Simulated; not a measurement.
InAs (honeycomb monolayer), computed twice by G0W0.

The cell holds 2 atoms: 1 In and 1 As. Its edges and angles: a = 4.359 Å, b = 4.359 Å, c = 24.500 Å, α = 90.0°, β = 90.0°, γ = 120.0°. Vacuum lies along c.

```xyz
2
Lattice="4.3594 0.0000 0.0000 -2.1797 3.7754 0.0000 0.0000 0.0000 24.5000" Properties=species:S:1:pos:R:3
In    0.0000    2.5169   11.9191
As    2.1797    1.2585   12.5809
```

The structure was relaxed with PBE. The runs that relaxed it are not among those shown.

The first (start PBE, 6×6×1 mesh, 128 empty bands, screening to 27 eV, PAW set soft_1 files; 4 threads of Arm Neoverse V1, shared host) gave, on its mesh: starting gap 0.80 eV, G0W0 gap 1.31 eV, mean of 1 + 4πα/V (set by the cell height) 5.45, 41 s.

The second gave: starting gap 0.80 eV, G0W0 gap 1.40 eV, mean of 1 + 4πα/V (set by the cell height) 5.30, 3.2 min.

Question: What was changed in the input? Choose among start, files, mesh, bands and cutoff, frequency model or another key.

Changed: empty bands from 128 to 363 and screening cutoff (eV) from 27.0 to 54.0. The starting gap stayed, which rules out the functional and points to the GW step. Other changes could give like numbers; this is the one that was made.

Limits: not at the basis limit; coarse mesh for a sheet; no spin-orbit coupling.

[Paths, hosts, dates, memory and timing lines, banners, echoed tables and standing remarks are left out of the program output.]

[Logs are printed without paths, hosts, clocks, repeated set-up lines and the standing remarks that a program may print on its own settings, such as how far it seeks lower states.]

[Runs of the session that timed out or met a known fault of the program may be left out.]

[Cells called generated may have been cut or substituted from an entry of the Crystallography Open Database or the Materials Project.]

[Hosts, paths, dates, database ids (printed as entryN), source tags and the programs' standing remarks are cut or masked in the printed files.]
